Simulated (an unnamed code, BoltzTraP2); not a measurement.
# Carriers in CsLiBr2 (invented, alpha-NaFeO2 type)

Aim: where do the bands of CsLiBr2 (invented, alpha-NaFeO2 type) have their extrema, how heavy are electrons and holes, and what Seebeck coefficient follows?

Main program and level: unnamed code; DFT PBEsol, scalar-relativistic, plane waves, PAW.

## 1. The starting structure

The structure is trigonal, space group R-3m (No. 166). Conventional cell: a = 4.490 Å, b = 4.490 Å, c = 21.997 Å, α = 90.00°, β = 90.00°, γ = 120.00°. Nearest to Li lie 6 Br at 3.17 to 3.18 Å. Cs has 6 Br at 3.17 to 3.18 Å nearest. Br has 3 Li at 3.17 to 3.18 Å and 3 Cs at 3.17 to 3.18 Å nearest. Farther neighbours and most contacts between anions are not listed.

## 2. A first look on a coarse mesh

A coarse mesh with broad smearing shows cheaply whether there is a gap and how far the cell is from rest. The later settings follow from it.

The input, input.yaml:

```yaml
crystal:
  lattice:
    - [2.245064, 1.296188, 7.332348]
    - [-2.245064, 1.296188, 7.332348]
    - [0.0, -2.592377, 7.332348]
  atoms:
    - { symbol: Li, position: [1.0, 0.0, 0.0] }
    - { symbol: Cs, position: [0.5, 0.5, 0.5] }
    - { symbol: Br, position: [0.25, 0.25, 0.25] }
    - { symbol: Br, position: [0.75, 0.75, 0.75] }
kpoints:
  mp_grid: { grid: [6, 6, 6] }
hamiltonian:
  xc: pbesol
scf:
  occupations: { method: gaussian, width: 0.1 }
output:
  forces: true
  stress: true
  eigenvalues: true
```

Started as:

```console
$ dft run input.yaml --threads 2 --pin off --max-ram 5120MiB --backend cpu --events-out ev --progress --plain --runs-dir out
```

Numbers of over 12 decimals in the logs are rounded to 6 here.

Log:

```text
basis.fft_grid_basis auto: the FFT boxes are laid along the combinations [[1, 0, -1], [0, 1, -1], [0, 0, 1]] of the cell's own vectors, 4.490, 4.490 and 7.777 Å long. The dense box has 32×32×54 points. Along the cell's own vectors, as sized, it would have 54×54×54, 2.85 times as many. Of the 12 symmetry operations that the crystal satisfies within crystal.symmetry.tolerance (time reversal apart; of a slab, those that [...]
Engine: dft, aarch64-unknown-linux-gnu
Pseudopotentials: kind: paw
Pseudopotential: Li, paw, valence charge 3, recommended cutoff 420 eV (normal), Li.paw
Pseudopotential: Cs, paw, valence charge 9, recommended cutoff 420 eV (normal), Cs.paw
Pseudopotential: Br, paw, valence charge 7, recommended cutoff 420 eV (normal), Br.paw
Functional definition: PBEsol
  exchange = pbesol_x
  correlation = pbesol_c
Crystal: 4 atoms, lattice volume = 128.024 Å³
Basis set: ecut = 420 eV, 2467 PW (Γ), FFT grids on a1−a3, a2−a3, a3, exchange–correlation on 64×64×108 points (8 copies of the dense FFT grid, shifted against one another)
Bands: 17, of which v1, the nominal top of the filled ones, is band 13 counted from 1 (12 counted from 0)
Symmetry: 12 space group operations
Space group: R-3m (ITA 166), of the structure as read, at distance tolerance 5.0e-5 Å
k-points: 32 of 216
Non-local potential: Li, projectors of the file, l = 0: 3, l = 1: 2, l = 2: 1
Non-local potential: Cs, projectors of the file, l = 0: 3, l = 1: 2, l = 2: 2, l = 3: 2
Non-local potential: Br, projectors of the file, l = 0: 2, l = 1: 2, l = 2: 2
PAW form: soft (Blöchl's): semilocal exchange-correlation on the pseudo side does not see the compensation charge
PAW frozen core: Cs, regenerated for the run's functional, and the local potential with it (the file was generated under x = pbe(κ = 0.804, μ = 0.219515), c = pbe(β = 0.066725))
PAW frozen core: Br, regenerated for the run's functional, and the local potential with it (the file was generated under x = pbe(κ = 0.804, μ = 0.219515), c = pbe(β = 0.066725))
PAW one-centre angular grid: Li, 110 points (default); XC on 64 Gauss nodes
PAW one-centre angular grid: Cs, 194 points (default); XC on 64 Gauss nodes
PAW one-centre angular grid: Br, 110 points (default); XC on 64 Gauss nodes
Initial density: superposition of atomic densities (neutral atoms: chi_scale 0, normalization atom), corrected by the library's trained network
Initial wavefunctions: pseudopotential atomic-orbital guess
Functional: x = pbesol(κ = 0.804, μ = 0.123457), c = pbesol(β = 0.046)
SCF iter   1: F=—  HF=-11267.202130 eV  |F-HF|=—  |Δ(HF+E_count)|=         —  Δρ=1.49e-3  dr2=3.47e-3  ethr=1.77e-3  ⟨swp⟩=7.3  Hψ=3271  notcnv=0
preconditioner: auto → Resta (q_TF=auto, 2.092 Å⁻¹)  ε∞=3.1  [insulator: Δε(μ)=4.009 eV  Ē_g=10.583 eV  σ=0.100 eV  W_gap=1.00  n_scr=22 (ndim 8)  ℏωp=15.4 eV  f_vac=0.012  D(μ)=0.00/eV (n_scr^D=0)  ε∞_Penn≈3.1]
SCF iter   2: F=—  HF=-11267.199023 eV  |F-HF|=—  |Δ(HF+E_count)|=   3.11e-3  Δρ=9.49e-4  dr2=1.59e-3  ethr=1.33e-5  ⟨swp⟩=3.2  Hψ=1434  notcnv=0
SCF iter   3: F=—  HF=-11267.199225 eV  |F-HF|=—  |Δ(HF+E_count)|=   2.02e-4  Δρ=3.13e-4  dr2=2.24e-4  ethr=6.13e-6  ⟨swp⟩=2.0  Hψ=960  notcnv=0
SCF iter   4: F=—  HF=-11267.199176 eV  |F-HF|=—  |Δ(HF+E_count)|=   4.93e-5  Δρ=1.04e-4  dr2=1.80e-5  ethr=8.60e-7  ⟨swp⟩=2.0  Hψ=734  notcnv=0
SCF iter   5: F=—  HF=-11267.199198 eV  |F-HF|=—  |Δ(HF+E_count)|=   2.14e-5  Δρ=2.12e-5  dr2=1.30e-6  ethr=6.92e-8  ⟨swp⟩=2.0  Hψ=829  notcnv=0
SCF iter   6: F=-11267.199199 eV  HF=-11267.199199 eV  |F-HF|=3.96e-8  |Δ(HF+E_count)|=   1.34e-6  Δρ=3.62e-6  dr2=1.83e-8  ethr=3.85e-10  ⟨swp⟩=4.9  Hψ=3048  notcnv=0
SCF 1 converged in 6 iterations: F = -11267.199199 eV  dr2 = 1.83e-8
  greatest PAW one-centre occupation: 0.999 electrons in one spin orbital (limit 2), on the Li atom at site 0 (counted from 0), in its partial waves of l = 0
SCF converged after 6 iterations
Free energy (F): -11267.199199 eV
Harris-Foulkes:  -11267.199199 eV  (|F-HF|=3.96e-8)
Internal energy: -11267.199199 eV  (E = F + TS)
E sigma→0 (E₀):  -11267.199199 eV
Fermi energy:    4.070880 eV
--- Per-component energies (eV) ---
  E_band       = -169.478006
  E_kinetic    = 435.764148
  E_local      = -858.849575  (includes V_loc(G=0)·N_el)
  E_nonlocal   = 139.681062
  E_hartree    = 261.140651
  E_xc         = -709.390421
  E_vxc        = -351.494098  (∫ρ·V_xc dr)
  E_paw        = -9408.894172  (= ΣΔE_a)
  E_vpaw       = -56.859556  (= ΣTr[D̂ρ^β])
  E_aug_tail   = 0.000002  (compensation charges beyond the density's cutoff)
  E_ewald      = -1126.979595
  E_core_change = 0.328701  (= ΣΔE_core)
  E_smearing   = -0.000000  (= −TS)
  E_closure    = -0.000000  (closes the sum)
  Σ components = -11267.199199   (vs F -11267.199199, Δ=0.00e0)
--- Forces (eV/Å), atoms counted from 1 ---
  atom   1  Li    -0.00000000     0.00000000    -0.00000000
  atom   2  Cs    -0.00000000     0.00000000    -0.00000000
  atom   3  Br     0.00000000    -0.00000004     1.65831244
  atom   4  Br    -0.00000000     0.00000004    -1.65831244
  max |Σ_I F_I| component: 4.44e-16 eV/Å
--- Stress (GPa, compression-positive) ---
        3.411766       0.000000      -0.000000
        0.000000       3.411766       0.000000
       -0.000000       0.000000       3.153300
  P = ⅓ Tr σ = 3.3256 GPa (33.256 kbar)
--- Band table (eV; the first three rows and the last of 32) ---
  k-point 0: bands = [... 9 lower, 1.2453, 1.7825, 1.8316, 1.8316, 6.0737, 8.0076, 8.9314, 9.0960]
  k-point 1: bands = [... 9 lower, 1.2245, 1.4657, 1.8233, 1.8378, 6.6927, 7.9292, 8.7219, 9.2620]
  k-point 2: bands = [... 9 lower, 1.1263, 1.5294, 1.7261, 1.9012, 7.3699, 7.8299, 9.1156, 9.3958]
  k-point 31: bands = [... 9 lower, 1.2987, 1.2987, 1.7762, 1.7762, 7.1822, 7.2992, 8.7358, 9.0352]
```

Wall time 2.1 s (2 threads of Arm Neoverse V2, shared host); peak memory 0.4 GiB; 4 s of CPU time.

Numbers from this step:

| Property | Result |
| --- | --- |
| free energy | -11267.1992 eV |
| pressure | 3.326 GPa |
| energy per atom | -2816.7998 eV |
| volume per atom | 32.01 Å³ |
| VBM k | 0, 0, -0.5 |
| CBM k | 0, 0, 0 |
| gap on the ground-state mesh | 4.008 eV |
| direct gap on the ground-state mesh | 4.242 eV |

Force by atom:

| atom | x (eV/Å) | y (eV/Å) | z (eV/Å) | size |
| --- | --- | --- | --- | --- |
| Li1 | 0.00 | 0.00 | 0.00 | 0.00 |
| Cs2 | 0.00 | 0.00 | 0.00 | 0.00 |
| Br3 | 0.00 | 0.00 | 1.66 | 1.66 |
| Br4 | 0.00 | 0.00 | -1.66 | 1.66 |

The cell starts compressed (3.3 GPa), and the mesh shows a gap of 4.01 eV.

## 3. Rough relaxation

The start is far from rest, so a rough relaxation on the coarse mesh comes first.

Edit input.yaml of step 2 so:

```diff
@@ -20 +20,6 @@
   eigenvalues: true
+relax:
+  adjacent_minimum: "off"
+  f_tol: 0.05
+  max_steps: 80
+  cell: { stress_tol: 0.5 }
```

Log:

```text
[...]
Crystal: 4 atoms, lattice volume = 128.024 Å³
Basis set: ecut = 420 eV, 2467 PW (Γ), FFT grids on a1−a3, a2−a3, a3, exchange–correlation on 64×64×108 points (8 copies of the dense FFT grid, shifted against one another)
Bands: 17, of which v1, the nominal top of the filled ones, is band 13 counted from 1 (12 counted from 0)
Symmetry: 12 space group operations
[...]
k-points: 32 of 216
[...]
SCF iter   1: F=—  HF=-11267.202130 eV  |F-HF|=—  |Δ(HF+E_count)|=         —  Δρ=1.49e-3  dr2=3.47e-3  ethr=1.77e-3  ⟨swp⟩=7.3  Hψ=3271  notcnv=0
[...]
SCF iter   6: F=-11267.199199 eV  HF=-11267.199199 eV  |F-HF|=3.96e-8  |Δ(HF+E_count)|=   1.34e-6  Δρ=3.62e-6  dr2=1.82e-8  ethr=3.85e-10  ⟨swp⟩=4.9  Hψ=3048  notcnv=0
SCF 1 converged in 6 iterations: F = -11267.199199 eV  dr2 = 1.82e-8
[...]
relax step   1: F+E_penalty+E_count = -11267.19919900 eV  Δ(F+E_penalty+E_count) = +0.000e0 eV  max|allowed force component| = 1.658e0 eV/Å  Δτ_max = 0.0000 Å  P = +3.326 GPa  Ω = 128.024 Å³  (6 SCF iters, dr2 threshold 1.00e-7 eV, accepted)
Crystal: 4 atoms, lattice volume = 131.759 Å³
Basis set: ecut = 420 eV, 2527 PW (Γ), FFT grids on a1−a3, a2−a3, a3, exchange–correlation on 64×64×108 points (8 copies of the dense FFT grid, shifted against one another)
[...]
iter 1 solved again at ethr=5.25e-5 eV; its pass at ethr=3.10e-3 eV (dr2=1.36e-2 eV) is discarded
[...]
SCF iter   5: F=-11267.742633 eV  HF=-11267.742633 eV  |F-HF|=1.72e-7  |Δ(HF+E_count)|=   3.79e-6  Δρ=9.34e-6  dr2=1.35e-7  ethr=1.54e-9  ⟨swp⟩=8.5  Hψ=3306  notcnv=0
SCF 2 converged in 5 iterations: F = -11267.742633 eV  dr2 = 1.35e-7
relax step   2: F+E_penalty+E_count = -11267.74263284 eV  Δ(F+E_penalty+E_count) = -5.434e-1 eV  max|allowed force component| = 8.939e-1 eV/Å  Δτ_max = 0.1962 Å  P = +0.750 GPa  Ω = 131.759 Å³  energy of the carried Pulay correction = -1.932e-4 eV  (5 SCF iters, dr2 threshold 4.00e-7 eV, accepted)
Crystal: 4 atoms, lattice volume = 130.128 Å³
Basis set: ecut = 420 eV, 2551 PW (Γ), FFT grids on a1−a3, a2−a3, a3, exchange–correlation on 64×64×108 points (8 copies of the dense FFT grid, shifted against one another)
[...]
SCF iter   6: F=-11267.991977 eV  HF=-11267.991977 eV  |F-HF|=1.42e-8  |Δ(HF+E_count)|=   6.20e-7  Δρ=3.39e-6  dr2=2.04e-8  ethr=1.54e-9  ⟨swp⟩=7.3  Hψ=3000  notcnv=0
SCF 3 converged in 6 iterations: F = -11267.991977 eV  dr2 = 2.04e-8
relax step   3: F+E_penalty+E_count = -11267.99197669 eV  Δ(F+E_penalty+E_count) = -2.493e-1 eV  max|allowed force component| = 2.903e-1 eV/Å  Δτ_max = 0.1977 Å  P = -0.235 GPa  Ω = 130.128 Å³  energy of the carried Pulay correction = -1.095e-4 eV  (6 SCF iters, dr2 threshold 4.00e-7 eV, accepted)
[...]
relax step   4: F+E_penalty+E_count = -11268.03458145 eV  Δ(F+E_penalty+E_count) = -4.260e-2 eV  max|allowed force component| = 1.584e-1 eV/Å  Δτ_max = 0.1297 Å  P = -0.246 GPa  Ω = 126.190 Å³  energy of the carried Pulay correction = +9.692e-5 eV  (5 SCF iters, dr2 threshold 4.00e-7 eV, accepted)
[...]
relax step   5: F+E_penalty+E_count = -11268.04215931 eV  Δ(F+E_penalty+E_count) = -7.578e-3 eV  max|allowed force component| = 4.192e-2 eV/Å  Δτ_max = 0.0315 Å  P = -0.237 GPa  Ω = 126.391 Å³  energy of the carried Pulay correction = +8.626e-5 eV  (4 SCF iters, dr2 threshold 4.00e-7 eV, accepted)
Basis set: ecut = 420 eV, 2497 PW (Γ), FFT grids on a1−a3, a2−a3, a3, exchange–correlation on 60×60×108 points (8 copies of the dense FFT grid, shifted against one another)
[...]
SCF iter   3: F=-11268.042044 eV  HF=-11268.042044 eV  |F-HF|=5.14e-8  |Δ(HF+E_count)|=   1.06e-5  Δρ=1.99e-6  dr2=2.30e-9  ethr=1.54e-11  ⟨swp⟩=6.2  Hψ=3445  notcnv=0
SCF 6 converged in 3 iterations: F = -11268.042044 eV  dr2 = 2.30e-9
relax step   6: F+E_penalty+E_count = -11268.04204437 eV  Δ(F+E_penalty+E_count) = +1.149e-4 eV  max|allowed force component| = 4.189e-2 eV/Å  Δτ_max = 0.0000 Å  P = -0.237 GPa  Ω = 126.391 Å³  stress off target by 3.90e-1 GPa  SCF on the basis re-selected at this cell (its energy is not comparable with the rows above)  (3 SCF iters)
basis re-selected at this cell: Δ(F+E_penalty+E_count) = +1.149e-4 eV, ΔP = +0.000 GPa vs the last step (what re-selecting the basis moved, of the pressure what is left beyond the Pulay correction that the steps carried, after the strain that the cell walked since its last selection, with what the two solves' SCF thresholds leave and, on support functions, any second-order correction that the steps lacked; it is no measure of the basis error at this ecutwfc). The dense FFT grid was sized anew with the basis: this SCF ran on 30×30×54 points, the steps before it on 32×32×54, so part of this shift can come from that change (see relax.cell in the input reference). [rest of the remark cut]
SCF converged after 3 iterations
Free energy (F): -11268.042044 eV
[...]
Internal energy: -11268.042044 eV  (E = F + TS)
E sigma→0 (E₀):  -11268.042044 eV
Fermi energy:    4.339145 eV
[...]
--- Forces (eV/Å), atoms counted from 1 ---
  atom   1  Li     0.00000000     0.00000000     0.00000000
  atom   2  Cs     0.00000000     0.00000000     0.00000000
  atom   3  Br     0.00000000     0.00000000    -0.04189305
  atom   4  Br    -0.00000000    -0.00000000     0.04189305
  max |Σ_I F_I| component: 6.94e-18 eV/Å
--- Stress (GPa, compression-positive) ---
       -0.389772       0.000000       0.000000
        0.000000      -0.389772      -0.000000
        0.000000      -0.000000       0.068931
  P = ⅓ Tr σ = -0.2369 GPa (-2.369 kbar)
--- Band table (eV; the first three rows and the last of 32) ---
  k-point 0: bands = [... 9 lower, 1.7763, 2.1541, 2.1541, 2.4104, 6.2678, 7.8418, 8.0425, 9.0080]
  k-point 1: bands = [... 9 lower, 1.6242, 1.7933, 2.1741, 2.2654, 6.9634, 7.9327, 8.3704, 9.2197]
  k-point 2: bands = [... 9 lower, 1.3779, 1.5273, 2.1522, 2.1699, 7.2766, 8.1891, 9.3391, 9.5516]
  k-point 31: bands = [... 9 lower, 1.8884, 1.8884, 2.0363, 2.0363, 7.0563, 7.5400, 7.9702, 9.2017]
--- Relaxed structure (5 steps of the walk, 5 accepted, 1 SCFs on fresh bases) ---
  F+E_penalty+E_count = -11268.04204437 eV   max|allowed force component| = 4.189e-2 eV/Å   (the final SCF, on the basis selected at the relaxed cell)
  cell:  # Å, volume = 126.3908 Å³
    - [2.191093, 1.265028, 7.599818]
    - [-2.191093, 1.265028, 7.599818]
    - [0, -2.530056, 7.599818]
  atoms:
    - { symbol: Li, position: [1.0, 5.551115123125783e-17, 0.0] }
    - { symbol: Cs, position: [0.500000, 0.500000, 0.500000] }
    - { symbol: Br, position: [0.272377, 0.272377, 0.272377] }
    - { symbol: Br, position: [0.727623, 0.727623, 0.727623] }
```

It took 13 s on 2 threads; peak memory 0.42 GiB; 26 s of CPU time.

The steps of the relaxation:

| step | energy less that of the first step (eV) | largest force component (eV/Å) | pressure (GPa) | volume (Å³) |
| --- | --- | --- | --- | --- |
| 1 | 0.0000 | 1.6583 | 3.33 | 128.02 |
| 2 | -0.5434 | 0.8939 | 0.75 | 131.76 |
| 3 | -0.7928 | 0.2903 | -0.24 | 130.13 |
| 4 | -0.8354 | 0.1584 | -0.25 | 126.19 |
| 5 | -0.8430 | 0.0419 | -0.24 | 126.39 |
| 6* | -0.8428 | 0.0419 | -0.24 | 126.39 |

Relaxation steps marked * repeat the geometry before them on a plane-wave basis chosen anew for their cell, so energy and pressure can jump there.

The run keeps the 12 symmetry operations that it works with, so distortions that break them were not tested.

| conventional cell, symmetrised | before | after | change |
| --- | --- | --- | --- |
| a (Å) | 4.490 | 4.382 | -2.4 % |
| b (Å) | 4.490 | 4.382 | -2.4 % |
| c (Å) | 21.997 | 22.799 | +3.6 % |
| volume (Å³/atom) | 32.01 | 31.60 | -1.3 % |

The atoms that moved most (Å, as changes of fractional coordinates times the final cell):

| atom | dx | dy | dz | length |
| --- | --- | --- | --- | --- |
| Br4 | 0.000 | 0.000 | -0.510 | 0.510 |
| Br3 | 0.000 | 0.000 | 0.510 | 0.510 |

The relaxed structure:

```xyz
4
Lattice="2.1911 1.2650 7.5998 -2.1911 1.2650 7.5998 0.0000 -2.5301 7.5998" Properties=species:S:1:pos:R:3 pbc="T T T"
Li    2.1911    1.2650    7.5998
Cs    0.0000    0.0000   11.3997
Br    0.0000    0.0000    6.2100
Br    0.0000    0.0000   16.5894
```

Numbers from this step:

| Item | Value |
| --- | --- |
| free energy | -11268.0420 eV |
| pressure | -0.2369 GPa |
| energy per atom | -2817.0105 eV |
| volume per atom | 31.60 Å³ |
| VBM k | 0, 0, 0 |
| gap on the ground-state mesh | 3.857 eV |
| direct gap on the ground-state mesh | 3.857 eV |

The relaxation ends with a largest force component of 0.042 eV/Å and a pressure of -0.24 GPa.

## 4. Relaxation

Gaps and masses hang on the geometry, which is therefore relaxed at this level first.

The input, input.yaml:

```yaml
crystal:
  lattice:
    - [2.1910926696, 1.2650277699, 7.5998182964]
    - [-2.1910926696, 1.2650277699, 7.5998182964]
    - [0.0, -2.530056058, 7.5998182101]
  atoms:
    - { symbol: Li, position: [1.0, 0.0, 0.0] }
    - { symbol: Cs, position: [0.5, 0.5, 0.5] }
    - { symbol: Br, position: [0.2723768126, 0.2723768126, 0.2723768126] }
    - { symbol: Br, position: [0.7276231874, 0.7276231874, 0.7276231874] }
kpoints:
  mp_grid: { grid: [6, 6, 6] }
hamiltonian:
  xc: pbesol
scf:
  occupations: { method: gaussian, width: 0.02 }
output:
  forces: true
  stress: true
  eigenvalues: true
relax:
  adjacent_minimum: "off"
  f_tol: 0.005
  max_steps: 80
  cell: { stress_tol: 0.05 }
```

Log:

```text
[...]
Crystal: 4 atoms, lattice volume = 126.391 Å³
Basis set: ecut = 420 eV, 2497 PW (Γ), FFT grids on a1−a3, a2−a3, a3, exchange–correlation on 60×60×108 points (8 copies of the dense FFT grid, shifted against one another)
Bands: 17, of which v1, the nominal top of the filled ones, is band 13 counted from 1 (12 counted from 0)
Symmetry: 12 space group operations
[...]
--- Relaxed structure (4 steps of the walk, 4 accepted, 1 SCFs on fresh bases) ---
[...]
cell:  # Å, volume = 123.7383 Å³
    - [2.152088, 1.242509, 7.712467]
    - [-2.152088, 1.242509, 7.712467]
    - [0, -2.485018, 7.712467]
  atoms:
    - { symbol: Li, position: [1.000000, 0.0, 0.0] }
    - { symbol: Cs, position: [0.500000, 0.500000, 0.500000] }
    - { symbol: Br, position: [0.271851, 0.271851, 0.271851] }
    - { symbol: Br, position: [0.728149, 0.728149, 0.728149] }
[key lines of the parts left out:]
SCF converged after 5 iterations
Free energy (F): -11268.048527 eV
Fermi energy:    4.505604 eV
P = ⅓ Tr σ = 0.0187 GPa (0.187 kbar)
```

Wall time 11 s (2 threads); peak memory 0.42 GiB.

The steps of the relaxation:

| step | energy less that of the first step (eV) | largest force component (eV/Å) | pressure (GPa) | volume (Å³) |
| --- | --- | --- | --- | --- |
| 1 | 0.0000 | 0.0419 | -0.24 | 126.39 |
| 2 | -0.0039 | 0.0378 | -0.14 | 125.60 |
| 3 | -0.0064 | 0.0189 | 0.01 | 124.05 |
| 4 | -0.0066 | 0.0012 | 0.02 | 123.74 |
| 5* | -0.0065 | 0.0011 | 0.02 | 123.74 |

Relaxation steps marked * repeat the geometry before them on a plane-wave basis chosen anew for their cell, so energy and pressure can jump there.

Forces are held to the 12 operations that the run works with; a distortion that breaks them can't arise in this run.

| conventional cell, symmetrised | before | after | change |
| --- | --- | --- | --- |
| a (Å) | 4.382 | 4.304 | -1.8 % |
| b (Å) | 4.382 | 4.304 | -1.8 % |
| c (Å) | 22.799 | 23.137 | +1.5 % |
| volume (Å³/atom) | 31.60 | 30.93 | -2.1 % |

The atoms that moved most (Å, as changes of fractional coordinates times the final cell):

| atom | dx | dy | dz | length |
| --- | --- | --- | --- | --- |
| Br4 | 0.000 | 0.000 | 0.012 | 0.012 |
| Br3 | 0.000 | 0.000 | -0.012 | 0.012 |

Numbers from this step:

```
free energy                         : -11268.0485 eV
pressure                            : 0.01874 GPa
energy per atom                     : -2817.0121 eV
volume per atom                     : 30.93 Å³
gap on the ground-state mesh        : 3.877 eV
direct gap on the ground-state mesh : 3.877 eV
```

The relaxation ends with a largest force component of 0.0011 eV/Å and a pressure of 0.02 GPa.

[end of part 1 of 3]

[Launcher and loader lines and one remark on files are left out of these logs.]

[Logs are printed without paths, hosts, clocks, repeated set-up lines and the standing remarks that a program may print on its own settings, such as how far it seeks lower states.]

[Hosts, paths, dates, database ids (printed as entryN), source tags and the programs' standing remarks are cut or masked in the printed files.]
